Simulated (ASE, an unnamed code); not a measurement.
# A ladder of settings on Σ7 (111) twist boundary in a Al-Pt solid solution (84 atoms), part 2 of 2

One fixed geometry of Σ7 (111) twist boundary in a Al-Pt solid solution (84 atoms) is solved on a ladder of settings. A setting counts as converged where the r.m.s. difference of forces stays under 1 % of the r.m.s. force.

unnamed code; Kohn-Sham DFT, PBE, PAW (set soft_2), plane waves.

The cell: 73 Al and 11 Pt. The host structure and its lattice constant were typed by rule, without a check against the phase diagram. Spin–orbit coupling is left out.

So far. Step 5 (Support functions low): Forces differ from the reference by 0.44 meV/Å r.m.s., 0.13 % of their size, well within a tolerance of 1 %; the energy by -0.80 meV/atom. It took 6.8 min and 14 cycles; the reference's time can't be set against it, since the two runs asked for unlike analyses. Step 6 (Cutoff 250 eV): Forces differ from the reference by 32 meV/Å r.m.s., 9.5 % of their size, far over a tolerance of 1 %; the energy by +284 meV/atom and the pressure by +2.1 GPa.

In doubt: the hybrid run may have settled on a false gap or state (step 3), so the values of those runs are not to be relied on; a hybrid run on one k-point (step 3), which bears on gaps, levels and energies.

## 8. What the reference run shows (continued)

Electrostatic potential energy in the ca plane at fractional y = 0.338, with atoms of Al and Pt within 0.2 Å of it. With pseudopotentials it is smooth inside the atoms' cores, unlike the true potential.

Ten even steps from '0' (-35 eV) to '9' (11 eV), each cell a mean:
```
99899972003899888999876789866679999999987778
99999950000799999999988999865578987789999899
99999950000799999999998999876679986679999999
99999973014899888999876789988889987679987778
99999998678997666898656579999999998889975556
99999999999986676688667569999999999999866766
99999999999975786688666579999999999999965666
99999999999986676689866789998999975579986667
87678999999997666899988999999999720017998889
75557999999999889999999999999999500004999999
66766899999999999999999999999999600004999999
65656999999999989999999999988899830027999999
86678999889998778999999999865678986679999999
98899997667998767999999998657668999999999999
99999986556898778999999998667757999999999999
97789986557899889999999999756668999999999999
73137998778999999999877889876789998889988789
50005999999999889999755679998999988889976567
51016999999999878998656579999999998899865557
85458998668998778998655579987899999999975557
```
Columns run along c (16.0 Å, from fractional 0.22 to 0.78 of the cell; values clipped at the 3rd and 97th percentile), rows up along a (7.5 Å). Atoms in or near the plane, at fractional coordinates: Al at (0.41, 0.66), Al at (0.58, 0.29), Pt at (0.66, 0.49).

Mean Löwdin charges: Al +0.01, Pt +0.29 e (they miss 0.96 % of the electrons, so they add up to more than the cell's charge). Among metals such projection charges depend strongly on the orbitals used and are no measure of ionicity. Within 0.4 eV of the Fermi level the largest share is Al p (58 % of the projected weight).

## 9. Local order

These statistics describe the geometry on which the runs were made.

Density 4.89 g/cm³, 16.63 Å³ an atom.

g(r), total and by pair (bins of 0.2 Å):

| r (Å) | total | Al-Al | Al-Pt | Pt-Pt |
| --- | --- | --- | --- | --- |
| 2.50 | 0.05 | 0.06 | 0.00 | 0.00 |
| 2.70 | 0.40 | 0.44 | 0.28 | 0.00 |
| 2.90 | 8.86 | 8.89 | 8.65 | 10.20 |
| 3.10 | 0.10 | 0.06 | 0.14 | 0.91 |
| 3.30 | 0.15 | 0.13 | 0.19 | 0.00 |
| 3.50 | 0.11 | 0.12 | 0.11 | 0.00 |
| 3.70 | 0.09 | 0.11 | 0.05 | 0.00 |
| 3.90 | 0.39 | 0.39 | 0.45 | 0.00 |
| 4.10 | 1.84 | 1.89 | 1.61 | 2.81 |
| 4.30 | 0.10 | 0.09 | 0.07 | 0.99 |
| 4.50 | 0.07 | 0.07 | 0.07 | 0.00 |
| 4.70 | 0.09 | 0.08 | 0.13 | 0.40 |
| 4.90 | 5.55 | 5.71 | 4.97 | 8.29 |
| 5.10 | 0.27 | 0.28 | 0.27 | 0.00 |
| 5.30 | 0.24 | 0.22 | 0.24 | 0.65 |
| 5.50 | 0.22 | 0.19 | 0.30 | 0.60 |
| 5.70 | 2.25 | 2.25 | 2.23 | 2.27 |
| 5.90 | 0.20 | 0.22 | 0.16 | 0.27 |
| 6.10 | 0.20 | 0.18 | 0.22 | 0.49 |
| 6.30 | 2.49 | 2.55 | 2.31 | 2.73 |
| 6.50 | 0.79 | 0.84 | 0.62 | 0.89 |
| 6.70 | 0.21 | 0.19 | 0.23 | 0.61 |
| 6.90 | 0.72 | 0.69 | 0.77 | 1.14 |
| 7.10 | 0.43 | 0.45 | 0.40 | 0.19 |
| 7.30 | 0.31 | 0.26 | 0.42 | 0.87 |
| 7.50 | 4.46 | 4.62 | 3.62 | 8.76 |
| 7.70 | 0.35 | 0.34 | 0.31 | 0.93 |
| 7.90 | 0.30 | 0.27 | 0.39 | 0.00 |

Neighbours by pair of elements; one cutoff, the widest of the pairs' first minima of g(r), serves all pairs of this metal (cutoffs were set anew for this text, so counts can differ from the run's own analysis):

| pair A-B | cutoff (Å) | bonds | mean length (Å) | spread (Å) | shortest (Å) | B about A | A about B |
| --- | --- | --- | --- | --- | --- | --- | --- |
| Al-Al | 3.38 | 375 | 2.86 | 0.076 | 2.57 | 10.3 | 10.3 |
| Al-Pt | 3.38 | 109 | 2.86 | 0.069 | 2.64 | 1.49 | 9.91 |
| Pt-Pt | 3.38 | 10 | 2.88 | 0.101 | 2.82 | 1.82 | 1.82 |

How many atoms have how many bonded neighbours:

| element | mean | 10 | 11 | 12 |
| --- | --- | --- | --- | --- |
| Al | 11.8 | 4 | 9 | 60 |
| Pt | 11.7 | 1 | 1 | 9 |

For some of the pairs, g(r) has its first main peak near 2.85 Å (Al-Al), 2.85 Å (Al-Pt) and 2.85 Å (Pt-Pt). Counting bonds as in the table, 82 % of Al atoms have 12 and 82 % of Pt atoms have 12 bonded neighbours.

The surroundings of Al1, which has 11 bonded neighbours where the commonest count for Al is 12, nearest first, numbered as they follow in the input and with coordinates relative to it.

| atom | x | y | z | distance (Å) | bonds | Löwdin charge (e) | Fx | Fy | Fz (eV/Å) |
| --- | --- | --- | --- | --- | --- | --- | --- | --- | --- |
| Al1 | 0.00 | 0.00 | 0.00 | 0.00 | 11 | 0.03 | -0.13 | 0.42 | -0.18 |
| Al84 | 0.81 | -0.71 | -2.54 | 2.75 | 12 | 0.03 | 0.05 | -0.06 | 0.06 |
| Al16 | 2.15 | 1.84 | -0.01 | 2.83 | 12 | 0.01 | -0.02 | 0.21 | -0.09 |
| Al3 | 1.08 | -1.25 | 2.29 | 2.83 | 12 | 0.05 | -0.04 | 0.08 | 0.41 |
| Pt20 | -0.55 | 2.78 | 0.00 | 2.84 | 12 | 0.28 | -0.05 | 0.11 | 0.22 |
| Al17 | 2.69 | -0.92 | 0.01 | 2.84 | 12 | 0.03 | 0.05 | -0.27 | -0.31 |
| Al7 | -2.14 | -1.88 | 0.02 | 2.84 | 10 | -0.01 | -0.39 | -0.22 | 0.30 |
| Al8 | -1.61 | -0.33 | 2.33 | 2.85 | 12 | 0.03 | -0.07 | 0.01 | 0.02 |
| Al2 | 0.55 | -2.79 | -0.03 | 2.85 | 11 | 0.02 | 0.28 | 0.05 | 0.10 |
| Al31 | 0.60 | 1.55 | 2.32 | 2.86 | 12 | 0.02 | -0.32 | 0.16 | -0.12 |
| Al5 | -2.69 | 0.97 | -0.02 | 2.86 | 12 | 0.02 | 0.13 | -0.02 | -0.13 |
| Al83 | -1.39 | 1.19 | -2.53 | 3.12 | 12 | 0.04 | 0.36 | 0.08 | 0.37 |

The column of bonds counts only the pairs Al-Al within 3.38 Å, Al-Pt within 3.38 Å, Pt-Pt within 3.38 Å; other neighbours, such as metal atoms beside each other in a compound, aren't counted, and periodic images can show an atom twice.

## 10. What came out

```json
{
  "free energy per atom": "-2107.2160 eV/atom",
  "density": "4.892 g/cm³",
  "pressure": "-3.745 GPa",
  "r.m.s. force component": "0.3379 eV/Å",
  "wall time of the 5 DFT runs": "28 min"
}
```

No finished run tests a higher cutoff or a denser k-mesh on its own, so convergence there is open, and in a cell without a clear gap sampling can be the largest error. Of the numerical variants, support functions low (0.13 %) stays within 1 % of the reference; cutoff 250 eV (9.5 %) and Γ point alone (53 %) lie over 1 %. The doubt told above concerns functional PBE0 (Γ alone) (67 %). At 84 atoms the run with support functions low takes roughly 1.4 times the time of plane waves (whose run also made extra analyses, so the like-for-like ratio is larger), in 14 SCF cycles against 8. Differences between support functions and plane waves include what basis error the plane-wave run still has.

25 levels are partly filled, by over 2 % (on the run's k-points), as in a metal. Counting bonds as in the table, 82 % of Al atoms have 12 and 82 % of Pt atoms have 12 bonded neighbours.

Caveats: The geometry was built by rule, was displaced at random and isn't relaxed at this level: its force components are 0.34 eV/Å r.m.s. The pressure of -3.7 GPa belongs to a cell and atoms that aren't relaxed at this level.

Wall times in the study that this comes from, which may hold more runs than are used here (Al73Pt11, 84 atoms), on shared hosts:

| program | run | level | k-mesh | cutoff | hardware | wall time |
| --- | --- | --- | --- | --- | --- | --- |
| ASE | building the cell | – | – | – | 1 thread of Intel Xeon at 2.80GHz (Skylake/Cascade Lake) | 1.6 s |
| unnamed code | SCF and DOS | PBE | 3×3×1 | 420 eV | 4 threads of Arm Neoverse N1 | 4.8 min |
| unnamed code | SCF and DOS | PBE0 | 1×1×1 | 420 eV | 4 threads of Arm Neoverse N1 | 14 min |
| unnamed code | SCF and DOS (altered settings) | PBE | 1×1×1 | 420 eV | 4 threads of Arm Neoverse N1 | 29 s |
| unnamed code | SCF | PBE, low-accuracy support functions | 3×3×1 | 420 eV | 4 threads of Arm Neoverse N1 | 6.8 min |
| unnamed code | SCF and DOS (altered settings) | PBE | 3×3×1 | 250 eV | 4 threads of Arm Neoverse N1 | 2.1 min |

[Logs are printed without paths, hosts, clocks, repeated set-up lines and the standing remarks that a program may print on its own settings, such as how far it seeks lower states.]

[Hosts, paths, dates, database ids (printed as entryN), source tags and the programs' standing remarks are cut or masked in the printed files.]
